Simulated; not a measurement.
# Changing one interface of Au/MgO/Ag, part 4 of 6

Aim: how does a layer inserted at one face change the conductance of Au/MgO/Ag? The lower electrode is Au fcc(111), the upper one Ag fcc(111); the barrier is MgO rock salt(111) (O and Mg faces). In the first transport cell, after relaxation, the nearest pair of electrode and barrier is Au–O at 2.10 Å, along the normal, at the lower face and Ag–Mg at 2.68 Å, along the normal, at the upper one. Added layers are forced onto the same net, whatever their own spacing. All share a net of side 3.005 Å, which strains the lower electrode by +2.2 %, the upper one by +2.4 % and the barrier by +0.0 %, against typed lattice constants near PBE's. The first steps treat the bulk electrodes alone.

PBE DFT, plane waves, PAW files (the session's first sound run).

So far, transmission at the Fermi level (a spin, zone mean): step 5 (the open system: T(E), inserted clean, atomic planes in the barrier 6) 0.00171; step 6 (conductance on a fine mesh, inserted clean, atomic planes in the barrier 6) 0.00174. Also channels of the lower lead: step 5 0.824; step 6 0.854.

## (7) Relaxing the interfaces, 16 atoms, spin none, start network

This step: PBE DFT, plane waves, PAW files.

System of this step: Au/2 monolayer of Li/MgO/Ag. The cell holds 16 atoms: 4 Au, 2 Li, 3 O, 3 Mg and 4 Ag. Its edges and angles: a = 3.005 Å, b = 3.005 Å, c = 45.097 Å, α = 90.0°, β = 90.0°, γ = 120.0°. Vacuum lies along c.

The new interface needs a relaxation of its own, since bond lengths at the faces set the dipole and the overlap. A short slab in vacuum serves: only the barrier and the layers next to it are taken over, and later cells can add or drop layers in the barrier's middle. The dipole correction removes the field that unlike faces would set up across the vacuum.

input.yaml

```yaml
crystal:
  lattice:
    - [3.005, 0.0, 0.0]
    - [-1.5025, 2.6024063384, 0.0]
    - [0.0, 0.0, 45.0972622651]
  atoms:
    - { symbol: Au, position: [0.0, 0.0, 0.1773943605] }
    - { symbol: Au, position: [0.33333333, 0.66666667, 0.2298481111] }
    - { symbol: Au, position: [0.66666667, 0.33333333, 0.2823018616] }
    - { symbol: Au, position: [0.0, 0.0, 0.3347556122] }
    - { symbol: Li, position: [0.33333333, 0.66666667, 0.3803403308] }
    - { symbol: Li, position: [0.66666667, 0.33333333, 0.4212119915] }
    - { symbol: O, position: [0.66666667, 0.33333333, 0.4653388387] }
    - { symbol: Mg, position: [0.0, 0.0, 0.4925450926] }
    - { symbol: O, position: [0.33333333, 0.66666667, 0.5197513465] }
    - { symbol: Mg, position: [0.66666667, 0.33333333, 0.5469576004] }
    - { symbol: O, position: [0.0, 0.0, 0.5741638544] }
    - { symbol: Mg, position: [0.33333333, 0.66666667, 0.6013701083] }
    - { symbol: Ag, position: [0.33333333, 0.66666667, 0.6658973069] }
    - { symbol: Ag, position: [0.66666667, 0.33333333, 0.7181334178] }
    - { symbol: Ag, position: [0.0, 0.0, 0.7703695286] }
    - { symbol: Ag, position: [0.33333333, 0.66666667, 0.8226056395] }
kpoints:
  mp_grid: { grid: [12, 12, 1] }
scf:
  occupations: { method: fermi_dirac, width: 0.1 }
  max_iter: 150
hamiltonian:
  xc: pbe
efield:
  axis: 3
  dipole_correction: true
relax:
  f_tol: 0.04
  max_steps: 60
output:
  forces: true
```

Run with:

```
$ dft run input.yaml --threads 4 --pin off --max-ram 12288MiB --backend cpu --events-out ev --progress --plain --runs-dir out
```

Numbers of over 12 decimals in the logs are rounded to 6 here.

The log of the run:

```text
[...]
Crystal: 16 atoms, lattice volume = 352.671 Å³
Basis set: ecut = 420 eV, 6667 PW (Γ), exchange–correlation on 48×48×640 points (8 copies of the dense FFT grid, shifted against one another)
Bands: 124, of which v1, the nominal top of the filled ones, is band 103 counted from 1 (102 counted from 0)
Symmetry: 6 space group operations
[...]
k-points: 19 of 144 (time reversal used)
[...]
SCF iter   1: F=—  HF=-90848.346158 eV  |F-HF|=—  |Δ(HF+E_count)|=         —  Δρ=1.11e-2  dr2=7.97e1  ethr=1.77e-3  p=-0.031 e·Å  D=-1.57e-2 V/Å  ΔV_dip=0.71 eV  dr2_dipole=9.04e1  V_vac-E_F(+/−)=5.14/4.43 eV  ⟨swp⟩=6.8  Hψ=9371  notcnv=0  defer=141
[...]
SCF iter   7: F=-90847.753993 eV  HF=-90847.753993 eV  |F-HF|=3.87e-7  |Δ(HF+E_count)|=   4.97e-6  Δρ=2.04e-5  dr2=2.75e-6  ethr=1.94e-8  p=0.037 e·Å  D=1.88e-2 V/Å  ΔV_dip=-0.85 eV  dr2_dipole=2.02e-7  V_vac-E_F(+/−)=4.32/5.17 eV  ⟨swp⟩=4.9  Hψ=7577  notcnv=0
SCF 1 converged in 7 iterations: F = -90847.753993 eV  dr2 = 2.75e-6
[...]
relax step   1: F+E_penalty+E_count = -90847.75399282 eV  Δ(F+E_penalty+E_count) = +0.000e0 eV  max|allowed force component| = 2.604e0 eV/Å  Δτ_max = 0.0000 Å  (7 SCF iters, dr2 threshold 4.00e-5 eV, accepted)
[...]
SCF iter  12: F=-90848.469584 eV  HF=-90848.469589 eV  |F-HF|=4.58e-6  |Δ(HF+E_count)|=   1.04e-5  Δρ=1.89e-5  dr2=5.29e-6  ethr=4.85e-8  p=0.037 e·Å  D=1.91e-2 V/Å  ΔV_dip=-0.86 eV  dr2_dipole=8.82e-8  V_vac-E_F(+/−)=4.33/5.19 eV  ⟨swp⟩=3.0  Hψ=6806  notcnv=0
SCF 2 converged in 12 iterations: F = -90848.469584 eV  dr2 = 5.29e-6
relax step   2: F+E_penalty+E_count = -90848.46958409 eV  Δ(F+E_penalty+E_count) = -7.156e-1 eV  max|allowed force component| = 1.660e0 eV/Å  Δτ_max = 0.1947 Å  (12 SCF iters, dr2 threshold 1.00e-4 eV, accepted)
[...]
SCF iter  12: F=-90848.955729 eV  HF=-90848.955731 eV  |F-HF|=1.61e-6  |Δ(HF+E_count)|=   1.15e-6  Δρ=6.99e-6  dr2=1.70e-6  ethr=2.94e-8  p=0.036 e·Å  D=1.85e-2 V/Å  ΔV_dip=-0.83 eV  dr2_dipole=2.27e-9  V_vac-E_F(+/−)=4.35/5.18 eV  ⟨swp⟩=1.5  Hψ=4642  notcnv=0
SCF 3 converged in 12 iterations: F = -90848.955729 eV  dr2 = 1.70e-6
relax step   3: F+E_penalty+E_count = -90848.95572945 eV  Δ(F+E_penalty+E_count) = -4.861e-1 eV  max|allowed force component| = 9.853e-1 eV/Å  Δτ_max = 0.1949 Å  (12 SCF iters, dr2 threshold 1.00e-4 eV, accepted)
[...]
relax step   4: F+E_penalty+E_count = -90849.20126007 eV  Δ(F+E_penalty+E_count) = -2.455e-1 eV  max|allowed force component| = 4.100e-1 eV/Å  Δτ_max = 0.1977 Å  (11 SCF iters, dr2 threshold 1.00e-4 eV, accepted)
[...]
relax step   5: F+E_penalty+E_count = -90849.24344385 eV  Δ(F+E_penalty+E_count) = -4.218e-2 eV  max|allowed force component| = 1.783e-1 eV/Å  Δτ_max = 0.1943 Å  (8 SCF iters, dr2 threshold 2.91e-5 eV, accepted)
[...]
relax step   6: F+E_penalty+E_count = -90849.24919907 eV  Δ(F+E_penalty+E_count) = -5.755e-3 eV  max|allowed force component| = 1.217e-1 eV/Å  Δτ_max = 0.0597 Å  (7 SCF iters, dr2 threshold 5.51e-6 eV, accepted)
[...]
relax step   7: F+E_penalty+E_count = -90849.25070869 eV  Δ(F+E_penalty+E_count) = -1.510e-3 eV  max|allowed force component| = 8.294e-2 eV/Å  Δτ_max = 0.0279 Å  (6 SCF iters, dr2 threshold 2.80e-6 eV, accepted)
[...]
relax step   8: F+E_penalty+E_count = -90849.25124523 eV  Δ(F+E_penalty+E_count) = -5.365e-4 eV  max|allowed force component| = 4.000e-2 eV/Å  Δτ_max = 0.0114 Å  (5 SCF iters, dr2 threshold 3.19e-6 eV, accepted)
SCF iter   1: F=—  HF=-90849.251047 eV  |F-HF|=—  |Δ(HF+E_count)|=         —  Δρ=7.57e-5  dr2=2.45e-4  ethr=1.86e-6  p=0.034 e·Å  D=1.76e-2 V/Å  ΔV_dip=-0.80 eV  dr2_dipole=6.84e-5  V_vac-E_F(+/−)=4.36/5.16 eV  ⟨swp⟩=2.2  Hψ=4047  notcnv=0  defer=193
[...]
SCF iter   6: F=-90849.251320 eV  HF=-90849.251320 eV  |F-HF|=1.85e-9  |Δ(HF+E_count)|=   1.04e-8  Δρ=6.56e-7  dr2=2.96e-9  ethr=4.85e-11  p=0.034 e·Å  D=1.76e-2 V/Å  ΔV_dip=-0.80 eV  dr2_dipole=1.25e-9  V_vac-E_F(+/−)=4.36/5.15 eV  ⟨swp⟩=4.2  Hψ=6436  notcnv=0
SCF 9 converged in 6 iterations: F = -90849.251320 eV  dr2 = 2.96e-9
relax step   9: F+E_penalty+E_count = -90849.25131953 eV  Δ(F+E_penalty+E_count) = -7.431e-5 eV  max|allowed force component| = 1.379e-3 eV/Å  Δτ_max = 0.0031 Å  (6 SCF iters, accepted)
SCF converged after 6 iterations
Free energy (F): -90849.251320 eV
[...]
Internal energy: -90849.118760 eV  (E = F + TS)
E sigma→0 (E₀):  -90849.185040 eV
Entropy (-TS):   -0.132560 eV (-8.285 meV/atom)
Fermi energy:    7.298268 eV
Dipole field:    D = 0.017664 V/Å  (p = 0.034427 e·Å, saw-weighted, corrected)
Work function:   Φ+ = 4.3584 eV   Φ− = 5.1551 eV
[...]
--- Forces (eV/Å), atoms counted from 1 ---
  atom   1  Au     0.00000000     0.00000000    -0.00008695
  atom   2  Au    -0.00000000    -0.00000000    -0.00000941
  atom   3  Au     0.00000000    -0.00000000     0.00015159
  atom   4  Au     0.00000000    -0.00000000    -0.00007475
  atom   5  Li     0.00000000    -0.00000000    -0.00017180
  atom   6  Li    -0.00000000     0.00000000    -0.00024588
  atom   7  O      0.00000000    -0.00000000     0.00000755
  atom   8  Mg     0.00000000     0.00000000     0.00126233
  atom   9  O      0.00000000     0.00000000     0.00078030
  atom  10  Mg     0.00000000     0.00000000    -0.00043794
  atom  11  O     -0.00000000     0.00000000    -0.00134119
  atom  12  Mg    -0.00000000     0.00000000     0.00098348
  atom  13  Ag     0.00000000     0.00000000    -0.00137964
  atom  14  Ag     0.00000000     0.00000000     0.00043090
  atom  15  Ag     0.00000000     0.00000000     0.00040560
  atom  16  Ag     0.00000000    -0.00000000    -0.00027660
  max |Σ_I F_I| component: 2.39e-6 eV/Å
--- Relaxed structure (9 steps of the walk, 9 accepted, 0 SCFs on fresh bases) ---
  F+E_penalty+E_count = -90849.25131953 eV   max|allowed force component| = 1.379e-3 eV/Å
  atoms:
    - { symbol: Au, position: [-4.6695708092176985e-17, -1.6190752459683265e-17, 0.171156] }
    - { symbol: Au, position: [0.333333, 0.666667, 0.223103] }
    - { symbol: Au, position: [0.666667, 0.333333, 0.274451] }
[...]
- { symbol: Li, position: [0.333333, 0.666667, 0.372740] }
    - { symbol: Li, position: [0.666667, 0.333333, 0.435481] }
    - { symbol: O, position: [0.666667, 0.333333, 0.472815] }
    - { symbol: Mg, position: [-3.465678739784458e-17, -1.619075245968262e-17, 0.492565] }
    - { symbol: O, position: [0.333333, 0.666667, 0.527443] }
    - { symbol: Mg, position: [0.666667, 0.333333, 0.548321] }
    - { symbol: O, position: [-1.7514879055396754e-17, -1.6190752459681835e-17, 0.583093] }
    - { symbol: Mg, position: [0.333333, 0.666667, 0.604390] }
    - { symbol: Ag, position: [0.333333, 0.666667, 0.664320] }
    - { symbol: Ag, position: [0.666667, 0.333333, 0.716895] }
    - { symbol: Ag, position: [-3.835178650738003e-17, -1.6190752459683003e-17, 0.768469] }
    - { symbol: Ag, position: [0.333333, 0.666667, 0.820093] }
```

Wall time 2.5 min (4 threads of Arm Neoverse V2, shared host); peak memory 1.6 GiB; 9.8 min of CPU time.

The steps of the relaxation:

| step | energy less that of the first step (eV) | largest force component (eV/Å) |
| --- | --- | --- |
| 1 | 0.0000 | 2.6042 |
| 2 | -0.7156 | 1.6602 |
| 3 | -1.2017 | 0.9853 |
| 4 | -1.4473 | 0.4100 |
| 5 | -1.4895 | 0.1783 |
| 6 | -1.4952 | 0.1217 |
| 7 | -1.4967 | 0.0829 |
| 8 | -1.4973 | 0.0400 |
| 9 | -1.4973 | 0.0014 |

The run keeps the 6 symmetry operations that it works with, so distortions that break them were not tested.

The atoms that moved most (Å):

| atom | dx | dy | dz | length |
| --- | --- | --- | --- | --- |
| Li6 | 0.000 | 0.000 | 0.644 | 0.644 |
| O11 | 0.000 | 0.000 | 0.403 | 0.403 |
| Au3 | 0.000 | 0.000 | -0.354 | 0.354 |
| O9 | 0.000 | 0.000 | 0.347 | 0.347 |
| Li5 | 0.000 | 0.000 | -0.343 | 0.343 |
| O7 | 0.000 | 0.000 | 0.337 | 0.337 |
| Au4 | 0.000 | 0.000 | -0.320 | 0.320 |
| Au2 | 0.000 | 0.000 | -0.304 | 0.304 |

This step gave:

```
free energy               : -90849.2513 eV
Fermi energy              : 7.298 eV
work function, upper face : 4.358 eV
work function, lower face : 5.155 eV
dipole moment             : 0.03443 e·Å
dipole field              : 0.01766 V/Å
```

The largest force component on a free atom ends at 0.0014 eV/Å. The work functions of the outer faces are 5.16 and 4.36 eV.

(Continued in part 5 of 6.)

[Logs are printed without paths, hosts, clocks, repeated set-up lines and the standing remarks that a program may print on its own settings, such as how far it seeks lower states.]

[Hosts, paths, dates, database ids (printed as entryN), source tags and the programs' standing remarks are cut or masked in the printed files.]
